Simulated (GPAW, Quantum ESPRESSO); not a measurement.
# Cu K-edge XANES of CuAu (P4/mmm)

Do two independent programs agree on the Cu K edge of CuAu (P4/mmm)? The same cell and functional are run with XSpectra and with GPAW.

Calculated with Quantum ESPRESSO 7.5; core-hole supercells, plane-wave PAW PBE, without spin-orbit coupling (first program; GPAW 26.7.0 follows as the second).

The database entry behind the starting cell is an old determination (1936), so it need not match the best structure at ambient conditions.

## (1) The structure

Symmetry: P4/mmm, No. 123, tetragonal system. Conventional cell: a = 2.811 Å, b = 2.811 Å, c = 3.685 Å, α = 90.00°, β = 90.00°, γ = 90.00°. Au has 8 Cu at 2.71 Å and 4 Au at 2.81 Å nearest. Cu has 8 Au at 2.71 Å and 4 Cu at 2.81 Å nearest. Farther neighbours are not listed.

As a file:

```cif
data_structure
_symmetry_space_group_name_H-M 'P 1'
_symmetry_Int_Tables_number 1
_cell_length_a 2.8107
_cell_length_b 2.8107
_cell_length_c 3.6850
_cell_angle_alpha 90.000
_cell_angle_beta 90.000
_cell_angle_gamma 90.000
_cell_volume 29.11
loop_
_atom_site_label
_atom_site_type_symbol
_atom_site_fract_x
_atom_site_fract_y
_atom_site_fract_z
_atom_site_occupancy
Au1 Au 0.00000 0.00000 0.00000 1
Cu2 Cu 0.50000 0.50000 0.50000 1
```

## (2) Ground state of the crystal (Quantum ESPRESSO)

The ground state comes first: it tells whether the system has a gap, which decides how the excited electron is treated.

The PAW data sets are made with ld1.x, with reconstruction data.

Contents of scf.in:

```
&control
   calculation='scf', prefix='x', pseudo_dir='../pp', outdir='tmp', tprnfor=.true.
/
&system
   ibrav=0, nat=2, ntyp=2, nbnd=15
   ecutwfc=60, ecutrho=410
   occupations='smearing', smearing='mv', degauss=0.015
/
&electrons
   conv_thr=2.0e-08, electron_maxstep=120
   mixing_beta=0.5
/
ATOMIC_SPECIES
Au 1.0 Au.pbe-n-kjpaw.UPF
Cu3 1.0 Cu.pbe-dn-kjpaw.UPF
CELL_PARAMETERS angstrom
  2.81074946 0.00000000 0.00000000
  0.00000000 2.81074946 0.00000000
  0.00000000 0.00000000 3.68500000
ATOMIC_POSITIONS crystal
Au   0.00000000 0.00000000 0.00000000
Cu3  0.50000000 0.50000000 0.50000000
K_POINTS automatic
9 9 7 0 0 0
```

On the command line:

```console
$ OMP_NUM_THREADS=1 mpirun --oversubscribe --bind-to none -np 4 pw.x -nk 4 -in scf.in > scf.out
```

Log:

```text
     [... banner and references ...]
using ibrav=0 with symmetry is DISCOURAGED, use correct ibrav instead

     G-vector sticks info
     --------------------

     Using Slab Decomposition

     bravais-lattice index     =            0
     lattice parameter (alat)  =       5.3115  a.u.
     unit-cell volume          =     196.4619 (a.u.)^3
     number of atoms/cell      =            2
     number of atomic types    =            2
     number of electrons       =        22.00
     number of Kohn-Sham states=           15
     kinetic-energy cutoff     =      60.0000  Ry
     charge density cutoff     =     410.0000  Ry
     scf convergence threshold =      2.0E-08
     mixing beta               =       0.5000
     number of iterations used =            8  plain     mixing
     Exchange-correlation= SLA  PW   PBX  PBC
                           (   1   4   3   4   0   0   0)

     celldm(1)=   5.311547  celldm(2)=   0.000000  celldm(3)=   0.000000
     celldm(4)=   0.000000  celldm(5)=   0.000000  celldm(6)=   0.000000

     crystal axes: (cart. coord. in units of alat)
               a(1) = (   1.000000   0.000000   0.000000 )
               a(2) = (   0.000000   1.000000   0.000000 )
               a(3) = (   0.000000   0.000000   1.311038 )

     reciprocal axes: (cart. coord. in units 2 pi/alat)
               b(1) = (  1.000000  0.000000  0.000000 )
               b(2) = (  0.000000  1.000000  0.000000 )
               b(3) = (  0.000000  0.000000  0.762754 )

     PseudoPot. #1 for Au:     Pseudo is Projector augmented-wave + core cor, Zval = 11.0

     PseudoPot. #2 for Cu:     Pseudo is Projector augmented-wave + core cor, Zval = 11.0

     atomic species   valence    mass     pseudopotential
     Au               11.00     1.00000     Au( 1.00)
     Cu3              11.00     1.00000     Cu( 1.00)

     16 Sym. Ops., with inversion, found

   Cartesian axes

     site n.     atom                  positions (alat units)
         1        Au     tau(   1) = (   0.0000000   0.0000000   0.0000000  )
         2        Cu3    tau(   2) = (   0.5000000   0.5000000   0.6555191  )

     number of k points=    60  Marzari-Vanderbilt smearing, width (Ry)=  0.0150
                       cart. coord. in units 2pi/alat
        k(    1) = (   0.0000000   0.0000000   0.0000000), wk =   0.0035273
        k(    2) = (   0.0000000   0.0000000   0.1089649), wk =   0.0070547
        k(    3) = (   0.0000000   0.0000000   0.2179298), wk =   0.0070547
        k(    4) = (   0.0000000   0.0000000   0.3268947), wk =   0.0070547
        k(    5) = (   0.0000000   0.1111111   0.0000000), wk =   0.0141093
[...]
k(   58) = (   0.4444444   0.4444444   0.1089649), wk =   0.0282187
        k(   59) = (   0.4444444   0.4444444   0.2179298), wk =   0.0282187
        k(   60) = (   0.4444444   0.4444444   0.3268947), wk =   0.0282187

     Dense  grid:    27513 G-vectors     FFT dimensions: (  36,  36,  45)

     Smooth grid:    12323 G-vectors     FFT dimensions: (  27,  27,  36)

     Initial potential from superposition of free atoms

     starting charge      21.9997, renormalised to      22.0000
     Starting wfcs are   18 randomized atomic wfcs
     Checking if some PAW data can be deallocated...

     per-process dynamical memory:    43.9 Mb

     Self-consistent Calculation

     iteration #  1     ecut=    60.00 Ry     beta= 0.50
     Davidson diagonalization with overlap
     ethr =  1.00E-02,  avg # of iterations =  4.2

     Threshold (ethr) on eigenvalues was too large:
     Diagonalizing with lowered threshold

     Davidson diagonalization with overlap
     ethr =  7.97E-04,  avg # of iterations =  2.0

     total energy              =    -988.16026944 Ry
     estimated scf accuracy    <       0.19715032 Ry

     iteration #  2     ecut=    60.00 Ry     beta= 0.50
     Davidson diagonalization with overlap
     ethr =  8.96E-04,  avg # of iterations =  2.1

     total energy              =    -988.16368914 Ry
     estimated scf accuracy    <       0.37652194 Ry

     iteration #  3     ecut=    60.00 Ry     beta= 0.50
     Davidson diagonalization with overlap
     ethr =  8.96E-04,  avg # of iterations =  2.0

     total energy              =    -988.23707660 Ry
     estimated scf accuracy    <       0.05035163 Ry

     iteration #  4     ecut=    60.00 Ry     beta= 0.50
     Davidson diagonalization with overlap
     ethr =  2.29E-04,  avg # of iterations =  1.9

     total energy              =    -988.24241504 Ry
     estimated scf accuracy    <       0.00133042 Ry

     iteration #  5     ecut=    60.00 Ry     beta= 0.50
[...]
total energy              =    -988.24301753 Ry
     estimated scf accuracy    <       0.00049835 Ry

     iteration #  6     ecut=    60.00 Ry     beta= 0.50
[...]
total energy              =    -988.24308833 Ry
     estimated scf accuracy    <       0.00000591 Ry

     iteration #  7     ecut=    60.00 Ry     beta= 0.50
[...]
total energy              =    -988.24310097 Ry
     estimated scf accuracy    <       0.00000036 Ry

     iteration #  8     ecut=    60.00 Ry     beta= 0.50
     Davidson diagonalization with overlap
     ethr =  1.63E-09,  avg # of iterations =  4.4

     total energy              =    -988.24310105 Ry
     estimated scf accuracy    <       0.00000022 Ry

     iteration #  9     ecut=    60.00 Ry     beta= 0.50
     Davidson diagonalization with overlap
     ethr =  9.91E-10,  avg # of iterations =  1.7

     total energy              =    -988.24310108 Ry
     estimated scf accuracy    <       0.00000002 Ry

     iteration # 10     ecut=    60.00 Ry     beta= 0.50
     Davidson diagonalization with overlap
     ethr =  1.07E-10,  avg # of iterations =  4.2

     End of self-consistent calculation

          k = 0.0000 0.0000 0.0000 (  1561 PWs)   bands (ev):

     4.7487   7.9315   8.0841  10.4795  10.4795  11.5393  11.7402  12.4295
    12.8791  13.1006  13.1006  16.6556  22.5463  24.6861  24.6861

          k = 0.0000 0.0000 0.1090 (  1569 PWs)   bands (ev):

     4.9958   7.9758   8.1666  10.5274  10.5274  11.5773  11.6745  12.3595
    12.8359  12.9502  12.9502  15.2610  24.3380  25.1606  25.1606

          k = 0.0000 0.0000 0.2179 (  1549 PWs)   bands (ev):

     5.6715   8.0813   8.3718  10.6559  10.6559  11.5210  11.6738  12.1062
    12.6050  12.6050  12.7279  13.0943  26.4737  26.4737  27.7201

          k = 0.0000 0.0000 0.3269 (  1546 PWs)   bands (ev):

     6.4446   8.1728   8.5853  10.7927  10.7927  11.0856  11.3911  11.7683
    12.2731  12.3059  12.3059  12.6241  28.3853  28.3854  29.3073

          k = 0.0000 0.1111 0.0000 (  1573 PWs)   bands (ev):

     5.0337   8.0636   8.2592  10.3048  10.5461  11.4149  11.7839  12.4205
    12.7093  12.7644  13.0419  17.4361  22.0647  23.4503  25.1661

[...]
k = 0.4444 0.4444 0.1090 (  1543 PWs)   bands (ev):

     7.5878   8.7759   8.7761   9.1630  12.2302  12.4724  12.6511  12.7962
    12.8581  12.9792  15.2636  16.4724  20.2066  21.6863  24.0365

          k = 0.4444 0.4444 0.2179 (  1524 PWs)   bands (ev):

     7.8002   8.7755   8.8053   9.8136  11.7182  11.7579  12.3015  12.6246
    12.7799  12.9165  16.6495  18.0351  20.2696  21.3055  22.2356

          k = 0.4444 0.4444 0.3269 (  1508 PWs)   bands (ev):

     7.9964   8.7619   8.8337  10.7085  11.3550  11.3652  11.6714  12.4637
    12.7564  12.9118  18.0164  19.6337  19.8387  20.8063  21.7793

     the Fermi energy is    14.5144 ev

!    total energy              =    -988.24310109 Ry
     total all-electron energy =    -41333.968981 Ry
     estimated scf accuracy    <          6.6E-09 Ry
     smearing contrib. (-TS)   =       0.00010343 Ry
     internal energy E=F+TS    =    -988.24320452 Ry

     The total energy is F=E-TS. E is the sum of the following terms:
     one-electron contribution =     -17.89026402 Ry
     hartree contribution      =      40.24020177 Ry
     xc contribution           =     -76.76266640 Ry
     ewald contribution        =    -151.47801579 Ry
     one-center paw contrib.   =    -782.35246008 Ry

     convergence has been achieved in  10 iterations

     Forces acting on atoms (cartesian axes, Ry/au):

     atom    1 type  1   force =     0.00000000    0.00000000    0.00000000
     atom    2 type  2   force =     0.00000000    0.00000000    0.00000000

     Total force =     0.000000     Total SCF correction =     0.000000

     XML data file, charge density, pseudopotentials, collected wavefunctions

=------------------------------------------------------------------------------=
   JOB DONE.
=------------------------------------------------------------------------------=
```

The job ended after 10 s (4 MPI ranks of Arm Neoverse V1, shared host; peak memory 0.08 GiB; 40 s of CPU time).

Absorbing atoms carry a label of their own (element plus a letter or digit), as the spectrum program needs them as separate species.

The mesh shows no gap, so the system is treated as a metal and the core electron is put at the Fermi level (neutral cell).

## (3) Spectrum without a core hole, Cu atom 2 (Quantum ESPRESSO)

Without a hole the spectrum is the empty density of states of the right symmetry on the absorber, weighted by matrix elements. It needs only the small cell and serves as the baseline.

The absorber has 8 Au at 2.71 Å and 4 Cu at 2.81 Å (distorted cuboctahedral, site symmetry 4/mmm).

Contents of xspectra.in:

```
&input_xspectra
   calculation='xanes_dipole', edge='K'
   prefix='x', outdir='tmp', xiabs=2, xe0=14.5144
   xonly_plot=.false., x_save_file='xanes.sav'
   xniter=3000, xcheck_conv=20, xerror=0.005
   xcoordcrys=.false., xepsilon(1)=1, xepsilon(2)=0, xepsilon(3)=0
/
&plot
   xnepoint=413, xemin=-10, xemax=45, terminator=.true., cut_occ_states=.true.
   xgamma=0.4
/
&pseudos
   filecore='../Cu.wfc'
/
&cut_occ
   cut_desmooth=0.1, cut_stepl=0.05, cut_stepu=0.05, cut_ierror=1e-5
/
8 8 6 0 0 0
```

On the command line:

```console
$ OMP_NUM_THREADS=1 mpirun --oversubscribe --bind-to none -np 4 xspectra.x -nk 4 -in xspectra.in > xspectra.out
```

Log:

```text
     [... banner and references ...]
Reading input_file

     calculation: xanes_dipole

     xepsilon  [cartesian coordinates]:   1.000000   0.000000   0.000000

     xonly_plot: FALSE
        => complete calculation: Lanczos + spectrum plot

     filecore (core-wavefunction file): ../Cu.wfc

     main plot parameters:
        cut_occ_states: TRUE
        gamma_mode:  constant
        -> using xgamma [eV]:  0.40
        xemin [eV]: -10.00
        xemax [eV]:  45.00
        xnepoint:  413
        xe0 [eV]:  14.514400 (energy zero read in input file)

[...]
Results of STEP 1 successfully written in x_save_file
     x_save_file name:
     ->  xanes.sav
     x_save_file version:  2

     ... End STEP 1 ...

     ... Begin STEP 2 ...

     The spectrum is calculated using the following parameters:
        xe0 [eV]:   14.5144
        the occupied states are elimintate from the spectrum
        xemin [eV]: -10.00
        xemax [eV]:  45.00
        xnepoint:  413
        constant broadening parameter [eV]:    0.400
        Core level energy [eV]:  -8979.
         (from electron binding energy of neutral atoms in X-ray data booklet)

     Cross-section successfully written in xanes.dat

     ... End STEP 2 ...

                                END JOB XSpectra
```

The job ended after 31 s (4 MPI ranks; peak memory 0.08 GiB; 2.1 min of CPU time).

The core hole lives too briefly for so narrow a line (tabulated full width 1.6 eV). The run keeps xgamma small, and the tables are broadened afterwards: Lorentzian half width 0.78 eV up to 4 eV, rising linearly to 1.75 eV at 25 eV (not a setting of the program: the run's 0.4 eV curve was folded afterwards with a further Lorentzian).

The Cu K spectrum, Cu atom 2, no core hole (energy from the energy zero of the input (xe0, at the border of filled and empty states); intensity scaled to a mean of 1 over the first 20 eV; folded afterwards to Lorentzian half width 0.78 eV up to 4 eV, rising linearly to 1.75 eV at 25 eV; the points at xe0, where the cut of filled states can leave a spike, are interpolated; polarised curves are means over the symmetry-equivalent atoms):

| E (eV) | isotropic | ε ⊥ c | ε ∥ c |
| --- | --- | --- | --- |
| -2.0 | 0.09 | 0.09 | 0.08 |
| -1.5 | 0.10 | 0.10 | 0.10 |
| -1.0 | 0.13 | 0.13 | 0.12 |
| -0.5 | 0.17 | 0.18 | 0.16 |
| 0.0 | 0.24 | 0.26 | 0.22 |
| 0.5 | 0.31 | 0.33 | 0.28 |
| 1.0 | 0.36 | 0.38 | 0.33 |
| 1.5 | 0.40 | 0.42 | 0.37 |
| 2.0 | 0.42 | 0.43 | 0.39 |
| 2.5 | 0.44 | 0.45 | 0.41 |
| 3.0 | 0.46 | 0.47 | 0.46 |
| 3.5 | 0.46 | 0.45 | 0.46 |
| 4.0 | 0.46 | 0.46 | 0.47 |
| 4.5 | 0.51 | 0.51 | 0.51 |
| 5.0 | 0.57 | 0.56 | 0.58 |
| 5.5 | 0.61 | 0.60 | 0.63 |
| 6.0 | 0.63 | 0.64 | 0.62 |
| 6.5 | 0.67 | 0.69 | 0.63 |
| 7.0 | 0.74 | 0.75 | 0.72 |
| 7.5 | 0.85 | 0.85 | 0.84 |
| 8.0 | 0.94 | 0.95 | 0.92 |
| 8.5 | 1.04 | 1.08 | 0.96 |
| 9.0 | 1.12 | 1.17 | 1.01 |
| 9.5 | 1.21 | 1.26 | 1.11 |
| 10.0 | 1.31 | 1.35 | 1.25 |
| 10.5 | 1.40 | 1.41 | 1.38 |
| 11.0 | 1.46 | 1.45 | 1.47 |
| 11.5 | 1.49 | 1.47 | 1.52 |
| 12.0 | 1.49 | 1.48 | 1.52 |
| 12.5 | 1.49 | 1.47 | 1.53 |
| 13.0 | 1.49 | 1.44 | 1.59 |
| 13.5 | 1.47 | 1.39 | 1.63 |
| 14.0 | 1.41 | 1.34 | 1.56 |
| 14.5 | 1.33 | 1.29 | 1.42 |
| 15.0 | 1.28 | 1.26 | 1.33 |
| 15.5 | 1.27 | 1.26 | 1.29 |
| 16.0 | 1.27 | 1.25 | 1.29 |
| 16.5 | 1.26 | 1.25 | 1.29 |
| 17.0 | 1.24 | 1.23 | 1.25 |
| 17.5 | 1.22 | 1.23 | 1.20 |
| 18.0 | 1.22 | 1.25 | 1.16 |
| 18.5 | 1.26 | 1.31 | 1.17 |
| 19.0 | 1.33 | 1.37 | 1.23 |
| 19.5 | 1.38 | 1.41 | 1.33 |
| 20.0 | 1.41 | 1.41 | 1.41 |
| 20.5 | 1.38 | 1.36 | 1.44 |
| 21.0 | 1.31 | 1.27 | 1.41 |
| 21.5 | 1.23 | 1.18 | 1.32 |
| 22.0 | 1.16 | 1.12 | 1.23 |
| 22.5 | 1.11 | 1.08 | 1.15 |
| 23.0 | 1.07 | 1.06 | 1.09 |
| 23.5 | 1.06 | 1.06 | 1.06 |
| 24.0 | 1.05 | 1.05 | 1.03 |
| 24.5 | 1.02 | 1.03 | 1.00 |
| 25.0 | 0.98 | 0.99 | 0.97 |
| 25.5 | 0.94 | 0.95 | 0.92 |
| 26.0 | 0.91 | 0.93 | 0.87 |
| 26.5 | 0.88 | 0.91 | 0.82 |
| 27.0 | 0.87 | 0.91 | 0.79 |
| 27.5 | 0.87 | 0.92 | 0.78 |
| 28.0 | 0.88 | 0.93 | 0.78 |
| 28.5 | 0.89 | 0.94 | 0.80 |
| 29.0 | 0.91 | 0.95 | 0.82 |
| 29.5 | 0.93 | 0.97 | 0.84 |
| 30.0 | 0.95 | 0.99 | 0.88 |
| 30.5 | 0.98 | 1.01 | 0.92 |
| 31.0 | 1.02 | 1.04 | 0.96 |
| 31.5 | 1.06 | 1.08 | 1.02 |
| 32.0 | 1.11 | 1.12 | 1.08 |

Main maxima below 30 eV (height): 11.8 eV (1.49) and 20.0 eV (1.41). A K edge sees empty p states on the absorber.

## (4) Supercell without a hole, the energy reference (Quantum ESPRESSO)

The photon energy needs a difference of total energies, so the cell and mesh of the coming hole run are first run without a hole.

Contents of scf.in:

```
&control
   calculation='scf', prefix='x', pseudo_dir='../pp', outdir='tmp', tprnfor=.true.
/
&system
   ibrav=0, nat=16, ntyp=2, nbnd=109
   ecutwfc=60, ecutrho=410
   occupations='smearing', smearing='mv', degauss=0.015
/
&electrons
   conv_thr=1.6e-07, electron_maxstep=120
   mixing_beta=0.5
/
ATOMIC_SPECIES
Au 1.0 Au.pbe-n-kjpaw.UPF
Cu 1.0 Cu.pbe-dn-kjpaw.UPF
CELL_PARAMETERS angstrom
  5.62149891 0.00000000 3.68500000
  0.00000000 5.62149891 3.68500000
  -5.62149891 0.00000000 3.68500000
ATOMIC_POSITIONS crystal
Au   0.00000000 0.00000000 0.00000000
Au   0.50000000 0.00000000 0.50000000
Au   0.25000000 0.00000000 0.75000000
Au   0.25000000 0.50000000 0.25000000
Au   0.75000000 0.00000000 0.25000000
Au   0.00000000 0.50000000 0.50000000
Au   0.75000000 0.50000000 0.75000000
Au   0.50000000 0.50000000 0.00000000
Cu   0.25000000 0.25000000 0.00000000
Cu   0.75000000 0.25000000 0.50000000
Cu   0.50000000 0.25000000 0.75000000
Cu   0.50000000 0.75000000 0.25000000
Cu   0.00000000 0.25000000 0.25000000
Cu   0.25000000 0.75000000 0.50000000
Cu   0.00000000 0.75000000 0.75000000
Cu   0.75000000 0.75000000 0.00000000
K_POINTS automatic
5 5 5 0 0 0
```

On the command line:

```console
$ OMP_NUM_THREADS=1 mpirun --oversubscribe --bind-to none -np 4 pw.x -nk 4 -in scf.in > scf.out
```

Log:

```text
     [... banner and references ...]
[banner, memory and clock lines left out]
Found identity + ( -0.5000  0.0000 -0.5000) symmetry
     This is a supercell, fractional translations are disabled
     using ibrav=0 with symmetry is DISCOURAGED, use correct ibrav instead

     G-vector sticks info

     bravais-lattice index     =            0
     lattice parameter (alat)  =      12.7021  a.u.
     unit-cell volume          =    1571.6953 (a.u.)^3
[...]
atom    3 type  1   force =    -0.00006064    0.00000000   -0.00000000
[...]
atom   15 type  2   force =     0.00001325   -0.00001325    0.00004494
     atom   16 type  2   force =    -0.00001325   -0.00001325    0.00004494

     Total force =     0.000184     Total SCF correction =     0.000301
     SCF correction compared to forces is large: reduce conv_thr to get better values

     XML data file, charge density, pseudopotentials, collected wavefunctions
[key lines of the parts left out:]
!    total energy              =   -7905.93563127 Ry
the Fermi energy is    14.5639 ev
convergence has been achieved in  10 iterations
```

It took 4.4 min on 4 MPI ranks; peak memory 0.53 GiB.

Reference energy: -4499018.255 eV with the cores included.

(Part 1 of 5 ends here.)

[Banner, clock and machine lines of the logs are left out without a mark of their own.]

[Logs are printed without paths, hosts, clocks, repeated set-up lines and the standing remarks that a program may print on its own settings, such as how far it seeks lower states.]

[Hosts, paths, dates, database ids (printed as entryN), source tags and the programs' standing remarks are cut or masked in the printed files.]

[Lists of maxima count a maximum above −3 eV only where it reaches 4 % of the highest in the window and stands out from its surroundings by 2 % of it (1.5 % where it reaches 55 %); shoulders and weaker maxima are passed over, and of the rest the first, up to two pre-edge ones and the few strongest are named.]
